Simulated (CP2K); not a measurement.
# NEXAFS of acrylamide from linear-response TDDFT

Aim: the absorption lines of gas-phase acrylamide (O K edge), atom by atom, and how they depend on functional, basis and the core-level correction.

Main program and level: CP2K 2026.2; linear-response TDDFT with core-valence separation, all-electron GAPW.

## Step 1: The starting structure

Bond lengths: C1–C2 1.339 Å, C2–C3 1.480 Å, C3–N4 1.359 Å, C3–O5 1.222 Å, C1–H6 1.087 Å, C1–H7 1.084 Å, C2–H8 1.082 Å, N4–H9 1.009 Å, N4–H10 1.011 Å. Angles: C1–C2–C3 120.3°, C1–C2–H8 120.9°, C3–C2–H8 118.8°, C2–C1–H6 121.4°, C2–C1–H7 121.0°, H6–C1–H7 117.6°, C2–C3–N4 113.8°, C2–C3–O5 124.1°, N4–C3–O5 122.1°, C3–N4–H9 124.1°, C3–N4–H10 117.1°, H9–N4–H10 118.7°.

## Step 2: Relaxing the start structure

The start structure is a rough guess, built from the bonding pattern.

File run.inp:

```
&GLOBAL
  PROJECT mol
  RUN_TYPE GEO_OPT
  PRINT_LEVEL LOW
  PREFERRED_DIAG_LIBRARY SCALAPACK
&END GLOBAL
&MOTION
  &GEO_OPT
    OPTIMIZER BFGS
    MAX_ITER 60
    MAX_FORCE 6.0E-4
    MAX_DR 6.0E-3
    RMS_DR 3.0E-3
  &END GEO_OPT
&END MOTION
&FORCE_EVAL
  &DFT
    BASIS_SET_FILE_NAME BASIS_MOLOPT_UZH
    POTENTIAL_FILE_NAME POTENTIAL_UZH
    CHARGE 0
    &MGRID
      CUTOFF 320
      REL_CUTOFF 40
    &END MGRID
    &SCF
      EPS_SCF 1.0E-6
      MAX_SCF 60
    &END SCF
    &XC
      &XC_FUNCTIONAL PBE
      &END XC_FUNCTIONAL
    &END XC
  &END DFT
  &SUBSYS
    &CELL
      ABC 13 13 13
      PERIODIC XYZ
    &END CELL
    &TOPOLOGY
      &CENTER_COORDINATES
      &END CENTER_COORDINATES
    &END TOPOLOGY
    &COORD
      C    -1.763100   -0.205200    0.369300
      C    -0.555400   -0.405300   -0.172800
      C     0.586700    0.456800    0.206800
      N     1.747800    0.137000   -0.422500
      O     0.515000    1.375800    1.009000
      H    -1.934500    0.586700    1.094200
      H    -2.606900   -0.830200    0.098900
      H    -0.393700   -1.195800   -0.893600
      H     1.842300   -0.614100   -1.089100
      H     2.561800    0.694500   -0.200200
    &END COORD
    &KIND C
      BASIS_SET TZV2P-MOLOPT-PBE-GTH-q4
      POTENTIAL GTH-PBE-q4
    &END KIND
    &KIND N
      BASIS_SET TZV2P-MOLOPT-PBE-GTH-q5
      POTENTIAL GTH-PBE-q5
    &END KIND
    &KIND O
      BASIS_SET TZV2P-MOLOPT-PBE-GTH-q6
      POTENTIAL GTH-PBE-q6
    &END KIND
    &KIND H
      BASIS_SET TZV2P-MOLOPT-PBE-GTH-q1
      POTENTIAL GTH-PBE-q1
    &END KIND
  &END SUBSYS
&END FORCE_EVAL
```

The run is started by

```bash
$ OMP_NUM_THREADS=2 cp2k.psmp -i run.inp -o run.out
```

Numbers of over 12 decimals in the logs are rounded to 6 here.

The program printed:

```text
 [... set-up and first SCF ...]
    17 DIIS/Diag.  0.68E-06    1.1     0.00000057       -46.0004351689 -2.57E-12
  *** SCF run converged in    17 steps ***
  Electronic density on regular grids:        -27.9999999793        0.0000000207
  Core density on regular grids:               27.9999999983       -0.0000000017
  Total charge density on r-space grids:        0.0000000191
  Total charge density g-space grids:           0.0000000191
  Overlap energy of the core charge distribution:               2.53846e-06
[...]
Total charge density on r-space grids:        0.0000000576
  Total charge density g-space grids:           0.0000000576
  Overlap energy of the core charge distribution:               2.24775e-06
  Self energy of the core charge distribution:               -113.415845
  Core Hamiltonian energy:                                     34.150910
  Hartree energy:                                              46.274390
  Exchange-correlation energy:                                -13.011262
  Total energy:                                               -46.001805
 ENERGY| Total FORCE_EVAL ( QS ) energy [hartree]            -46.001805
```

Elapsed: 4.4 min, on 2 threads of Arm Neoverse V2, shared host; peak memory 1.2 GiB; 7.3 min of CPU time.

The optimisation converged. Bond lengths (Å): C1–C2 1.337, C2–C3 1.496, C3–N4 1.376, C3–O5 1.236, C–H 1.089 to 1.093, N–H 1.012 to 1.014.

## Step 3: O K edge, PBEh(45%), aug-cc-pVDZ

One atom of each bonding pattern is excited: O5 (bonded to C).

File run.inp:

```
&GLOBAL
  PROJECT mol
  RUN_TYPE ENERGY
  PRINT_LEVEL LOW
  PREFERRED_DIAG_LIBRARY SCALAPACK
&END GLOBAL
&FORCE_EVAL
  &DFT
    BASIS_SET_FILE_NAME EMSL_BASIS_SETS
    POTENTIAL_FILE_NAME POTENTIAL
    AUTO_BASIS RI_XAS MEDIUM
    CHARGE 0
    &MGRID
      CUTOFF 300
      REL_CUTOFF 50
      NGRIDS 5
    &END MGRID
    &QS
      METHOD GAPW
    &END QS
    &POISSON
      PERIODIC NONE
      PSOLVER WAVELET
    &END POISSON
    &SCF
      SCF_GUESS ATOMIC
      EPS_SCF 1.0E-07
      MAX_SCF 60
    &END SCF
    &XC
      &XC_FUNCTIONAL
        &HYB_GGA_XC_PBEH
          _BETA 0.45
        &END HYB_GGA_XC_PBEH
      &END XC_FUNCTIONAL
      &HF
        FRACTION 0.45
        &MEMORY
          MAX_MEMORY 3600
        &END MEMORY
      &END HF
    &END XC
    &XAS_TDP
      &DONOR_STATES
        DEFINE_EXCITED BY_INDEX
        ATOM_LIST 5
        STATE_TYPES 1s
        N_SEARCH 5
        LOCALIZE
      &END DONOR_STATES
      TAMM_DANCOFF T
      N_EXCITED 30
      GRID O 150 200
      &KERNEL
        RI_REGION 3
        &XC_FUNCTIONAL
          &HYB_GGA_XC_PBEH
            _BETA 0.45
          &END HYB_GGA_XC_PBEH
        &END XC_FUNCTIONAL
        &EXACT_EXCHANGE
          FRACTION 0.45
        &END EXACT_EXCHANGE
      &END KERNEL
    &END XAS_TDP
    &LOCALIZE
    &END LOCALIZE
  &END DFT
  &SUBSYS
    &CELL
      ABC 14 14 14
      PERIODIC NONE
    &END CELL
    &TOPOLOGY
      &CENTER_COORDINATES
      &END CENTER_COORDINATES
    &END TOPOLOGY
    &COORD
      C    -1.774975   -0.219609    0.375075
      C    -0.567916   -0.407812   -0.167141
      C     0.588799    0.462787    0.208917
      N     1.769234    0.138795   -0.419055
      O     0.509843    1.394337    1.017454
      H    -1.920454    0.579671    1.102974
      H    -2.625964   -0.845085    0.108602
      H    -0.400572   -1.202734   -0.898703
      H     1.832524   -0.601481   -1.106126
      H     2.589481    0.701132   -0.221996
    &END COORD
    &KIND C
      BASIS_SET aug-cc-pVDZ
      POTENTIAL ALL
    &END KIND
    &KIND N
      BASIS_SET aug-cc-pVDZ
      POTENTIAL ALL
    &END KIND
    &KIND O
      BASIS_SET aug-cc-pVDZ
      POTENTIAL ALL
    &END KIND
    &KIND H
      BASIS_SET aug-cc-pVDZ
      POTENTIAL ALL
    &END KIND
  &END SUBSYS
&END FORCE_EVAL
```

The program printed:

```text
[banner, memory and clock lines left out]
 [... set-up lines ...]
 [... banner ...]
 TOTAL NUMBERS AND MAXIMUM NUMBERS
  Total number of            - Atomic kinds:                                   4
                             - Atoms:                                         10
                             - Shell sets:                                    65
                             - Shells:                                        70
                             - Primitive Cartesian functions:                120
                             - Cartesian basis functions:                    170
                             - Spherical basis functions:                    160
  Maximum angular momentum of the orbital basis functions:                     2
 SCF PARAMETERS         Density guess:                                    ATOMIC
                        max_scf:                                              60
                        max_scf_history:                                       0
                        max_diis:                                              4
                        eps_scf:                                        1.00E-07
                        eps_scf_history:                                0.00E+00
                        eps_diis:                                       1.00E-01
                        eps_eigval:                                     1.00E-05
                        level_shift [a.u.]:                             0.000000
                        Mixing method:                           DIRECT_P_MIXING
                        No outer SCF
 Extrapolation method: initial_guess
 Number of electrons:                                                         38
 Number of occupied orbitals:                                                 19
 Number of molecular orbitals:                                                19
 Number of orbital functions:                                                160
 Number of independent orbital functions:                                    160
 SCF WAVEFUNCTION OPTIMIZATION
  Step     Update method      Time    Convergence         Total energy    Change
     1 P_Mix/Diag. 0.40E+00    9.9     0.70953064      -248.2140680112 -2.48E+02
     2 P_Mix/Diag. 0.40E+00    2.8     0.35655117      -247.5833292308  6.31E-01
     3 P_Mix/Diag. 0.40E+00    2.8     0.21213494      -247.3093604552  2.74E-01
     4 P_Mix/Diag. 0.40E+00    2.7     0.12649427      -247.1859229690  1.23E-01
     5 P_Mix/Diag. 0.40E+00    2.7     0.07511124      -247.1271680314  5.88E-02
     6 DIIS/Diag.  0.36E-02    2.7     0.07648505      -247.0976099391  2.96E-02
     7 DIIS/Diag.  0.11E-02    2.7     0.00159436      -247.0618029690  3.58E-02
     8 DIIS/Diag.  0.87E-03    2.7     0.00396555      -247.0618060970 -3.13E-06
     9 DIIS/Diag.  0.10E-02    2.8     0.00105918      -247.0618083675 -2.27E-06
    10 DIIS/Diag.  0.29E-03    2.7     0.00035557      -247.0618088192 -4.52E-07
    11 DIIS/Diag.  0.69E-04    2.8     0.00003096      -247.0618088749 -5.57E-08
    12 DIIS/Diag.  0.18E-04    2.7     0.00000965      -247.0618088780 -3.11E-09
    13 DIIS/Diag.  0.45E-05    2.7     0.00000389      -247.0618088783 -2.78E-10
    14 DIIS/Diag.  0.31E-05    2.6     0.00000164      -247.0618088783 -2.40E-11
    15 DIIS/Diag.  0.41E-06    2.6     0.00000064      -247.0618088783 -7.16E-12
    16 DIIS/Diag.  0.60E-06    2.7     0.00000026      -247.0618088783 -1.42E-13
    17 DIIS/Diag.  0.13E-06    2.7     0.00000010      -247.0618088783  3.41E-13
  *** SCF run converged in    17 steps ***
  Electronic density on regular grids:        -28.6699885239        9.3300114761
  Core density on regular grids:               38.0000000000       -0.0000000000
  Hard and soft densities (Lebedev):         -189.8408100090     -180.5107981730
  Total Rho_soft + Rho1_hard - Rho1_soft      -38.0000003599
  Total charge density (r-space):              -0.0000003599
  Total Rho_soft + Rho0_soft (g-space):        -0.0000004231
  Overlap energy of the core charge distribution:               8.56269e-06
  Self energy of the core charge distribution:               -215.100307
  Core Hamiltonian energy:                                    -33.509628
  Hartree energy:                                              76.057302
  Exchange-correlation energy:                                 -7.928998
  Hartree-Fock Exchange energy:                               -14.447037
  GAPW| Exc from hard and soft atomic rho1:                   -10.945347
  GAPW| local Eh = 1 center integrals:                        -41.187803
  Total energy:                                              -247.061809
  !===========================================================================!
  !                              XAS TDP                                      !
  !    Starting TDDFPT driven X-rays absorption spectroscopy calculations     !
  !===========================================================================!
  # Create and initialize the XAS_TDP environment
 LOCALIZE| The spread relative to a set of orbitals is computed
 LOCALIZE| Orbitals to be localized: Those with index between          1 and        5
 LOCALIZE| Spread defined by the Berry phase operator
 LOCALIZE| Optimal unitary transformation generated by Jacobi algorithm
  XAS_TDP| Reference calculation: Restricted Closed-Shell Kohn-Sham
  XAS_TDP| Tamm-Dancoff Approximation (TDA): On
  XAS_TDP| Transition Dipole Representation: VELOCITY
  XAS_TDP| EPS_PGF_XAS: 1.0E-05 (= EPS_PGF_ORB)
  XAS_TDP| EPS_FILTER: 1.0E-10
  XAS_TDP| Radial Grid(s) Info: Kind,  na,  nr
                                   O, 150, 200
  XAS_TDP| RI Region's Radius:  3.00 Ang
  XAS_TDP| XC Kernel Functional(s) used for the kernel:
 [... set-up lines ...]
  XAS_TDP| Exact Exchange Kernel: Yes
  EXACT_EXCHANGE| Scale: 0.450
  EXACT_EXCHANGE| Potential : Coulomb
  EXACT_EXCHANGE| EPS_SCREENING: 1.0E-08
  XAS_TDP| Overlap matrix occupation:  1.00
  # Localizing core orbitals for better identification
    Spread Functional     sum_in -w_i ln(|z_in|^2)    sum_in w_i(1-|z_in|^2)
                          sum_in w_i(1-|z_in|^2)/n
    Initial Spread (Berry) :                 2.9333128005        2.8677906220
                                             0.5735581244
    Localization by iterative Jacobi rotation
    Localization  for spin   1 converged in      2 iterations
    Spread Functional     sum_in -w_i ln(|z_in|^2)    sum_in w_i(1-|z_in|^2)
                          sum_in w_i(1-|z_in|^2)/n
    Total Spread (Berry) :                   0.4196724278        0.4193252598
                                             0.0838650520
  # Diagonalize localized MOs wrt the KS matrix in the subspace of each excited
    atom for better donor state identification.
  # Assign the relevant subset of the    5  lowest energy MOs to excited atoms
                    Associated    Associated        Distance to   MO spread (Ang^2)
  Spin  MO index    atom index     atom kind    MO center (Ang)   -w_i ln(|z_ij|^2)
     1         1             5             O          1.273E-04           1.498E-02
  # Integrating the xc kernel on the atomic grids ...
      Excited atom, natoms in RI_REGION:
                 5                    7
  # Computing the RI 3-center Coulomb integrals ...
  # Computing the RI 3-center Exchange integrals for batch    1(/   1) of 1 atoms of kind: O
  # Start of calculations for donor state of type 1s for atom   5 of kind O
    The following localized MO(s) have been associated with the donor state(s)
    based on the overlap with the components of a minimal STO basis:
                                             Spin   MO index     overlap(sum)
                                                1          1          0.99568
    The next best overlap for spin 1 is 0.00000 for MO with index    1
    Mulliken population analysis retricted to the associated MO(s) yields:
                                                  Spin  MO index     charge
                                                     1         1      0.996
    Calculations done:
    First singlet XAS excitation energy (eV):                526.971667
  !===========================================================================!
  !     End of TDDFPT driven X-rays absorption spectroscopy calculations      !
  !===========================================================================!
 ENERGY| Total FORCE_EVAL ( QS ) energy [hartree]           -247.061809
```

Elapsed: 59 s, on 2 threads; peak memory 1.9 GiB.

160 basis functions. The leading line of an atom is its first one with 35 % of the strongest within 2.5 eV of its lowest line over the strength cut. The first lines with a strength over 0.0015, states within 0.01 eV together:

```csv
atom,energy (eV),states,"strength, one atom"
O5 (bonded to C),526.97,1,0.0304
,531.14,1,0.0019
,531.18,1,0.0069
,531.23,1,0.0015
,532.85,1,0.0028
,533.15,1,0.0029
,533.39,1,0.0018
```

On this uncorrected scale the thresholds (GW2X ionisation energy less its shift, from the run below) lie at O5 532.1 eV; lines above them are discretised continuum.

Broadened with Gaussians of full width 0.5 eV, alike atoms added (oscillator strength per eV; rows of zeros left out):

```csv
E (eV),sum
526.50,0.005
526.75,0.033
527.00,0.056
527.25,0.024
527.50,0.003
530.25,0.001
530.50,0.002
530.75,0.003
531.00,0.014
531.25,0.018
531.50,0.006
531.75,0.001
532.00,0.002
532.25,0.002
532.50,0.003
532.75,0.007
533.00,0.010
533.25,0.009
533.50,0.005
533.75,0.003
534.00,0.004
534.25,0.004
534.50,0.013
534.75,0.021
535.00,0.012
535.25,0.007
535.50,0.008
535.75,0.011
536.00,0.014
536.25,0.034
536.50,0.033
536.75,0.013
537.00,0.004
537.25,0.004
537.50,0.006
```

## Step 4: GW2X correction, O K edge

Changed: GW2X switched on. The orbitals of the earlier run with this functional and basis are copied in, so most of the SCF is skipped.

run.inp, as its differences from that of step 3:

```diff
@@ -25,3 +25,3 @@
     &SCF
-      SCF_GUESS ATOMIC
+      SCF_GUESS RESTART
       EPS_SCF 1.0E-07
@@ -64,2 +64,4 @@
       &END KERNEL
+      &GW2X
+      &END GW2X
     &END XAS_TDP
```

The program printed:

```text
 [... SCF ...]
 Total energy:                                              -247.061809
 [...]
  # Start of calculations for donor state of type 1s for atom   5 of kind O
    The following localized MO(s) have been associated with the donor state(s)
    based on the overlap with the components of a minimal STO basis:
                                             Spin   MO index     overlap(sum)
                                                1          1          0.99568
    The next best overlap for spin 1 is 0.00000 for MO with index    1
    Mulliken population analysis retricted to the associated MO(s) yields:
                                                  Spin  MO index     charge
                                                     1         1      0.996
    - GW2X correction for donor MO with spin  1 and MO index    1:
                             iteration                convergence (eV)
                                     1                       16.245137
                                     2                        5.433641
                                     3                        0.190158
                                     4                        0.000182
      Final GW2X shift for this donor MO (eV):   4.649568
    Calculations done:
    First singlet XAS excitation energy (eV):                531.621233
    Ionization potentials for XPS (GW2X):                    536.719170
  !===========================================================================!
  !     End of TDDFPT driven X-rays absorption spectroscopy calculations      !
  !===========================================================================!
 ENERGY| Total FORCE_EVAL ( QS ) energy [hartree]           -245.844954
```

Elapsed: 17 s, on 2 threads; peak memory 1.8 GiB; 28 s of CPU time.

The closing ENERGY line (-245.845 Ha) differs from the SCF total energy (-247.062 Ha); it is printed after the GW2X step and isn't used here.

Against PBEh(45%) in aug-cc-pVDZ, the leading line moves by +4.65 eV, to 531.62 eV.

```csv
atom,GW2X shift (eV),core ionisation energy (eV),leading line (eV),term value (eV)
O5,4.65,536.72,531.62,5.10
```

## Step 5: Another functional, O K edge

Changed: functional from PBEh(45%) to PBE0.

run.inp, as its differences from that of step 3:

```diff
@@ -32,3 +32,2 @@
         &HYB_GGA_XC_PBEH
-          _BETA 0.45
         &END HYB_GGA_XC_PBEH
@@ -36,3 +35,3 @@
       &HF
-        FRACTION 0.45
+        FRACTION 0.25
         &MEMORY
@@ -57,3 +56,2 @@
           &HYB_GGA_XC_PBEH
-            _BETA 0.45
           &END HYB_GGA_XC_PBEH
@@ -61,3 +59,3 @@
         &EXACT_EXCHANGE
-          FRACTION 0.45
+          FRACTION 0.25
         &END EXACT_EXCHANGE
```

The program printed:

```text
 [... SCF ...]
 Total energy:                                              -247.049374
 [...]
  # Start of calculations for donor state of type 1s for atom   5 of kind O
    The following localized MO(s) have been associated with the donor state(s)
    based on the overlap with the components of a minimal STO basis:
                                             Spin   MO index     overlap(sum)
                                                1          1          0.99486
    The next best overlap for spin 1 is 0.00000 for MO with index    1
    Mulliken population analysis retricted to the associated MO(s) yields:
                                                  Spin  MO index     charge
                                                     1         1      0.995
    Calculations done:
    First singlet XAS excitation energy (eV):                518.728953
  !===========================================================================!
  !     End of TDDFPT driven X-rays absorption spectroscopy calculations      !
  !===========================================================================!
 ENERGY| Total FORCE_EVAL ( QS ) energy [hartree]           -247.049374
```

Run time: 60 s. Hardware: 2 threads; peak memory 1.9 GiB.

Against PBEh(45%) in aug-cc-pVDZ, the leading line moves by -8.24 eV, to 518.73 eV; the strength of O5's goes from 0.0304 to 0.0202. The next line of O5 over the strength cut lies 3.22 eV higher, against 4.17.

(Part 1 of 2 ends here.)

[Banner, clock and machine lines of the logs are left out without a mark of their own.]

[Logs are printed without paths, hosts, clocks, repeated set-up lines and the standing remarks that a program may print on its own settings, such as how far it seeks lower states.]

[Hosts, paths, dates, database ids (printed as entryN), source tags and the programs' standing remarks are cut or masked in the printed files.]
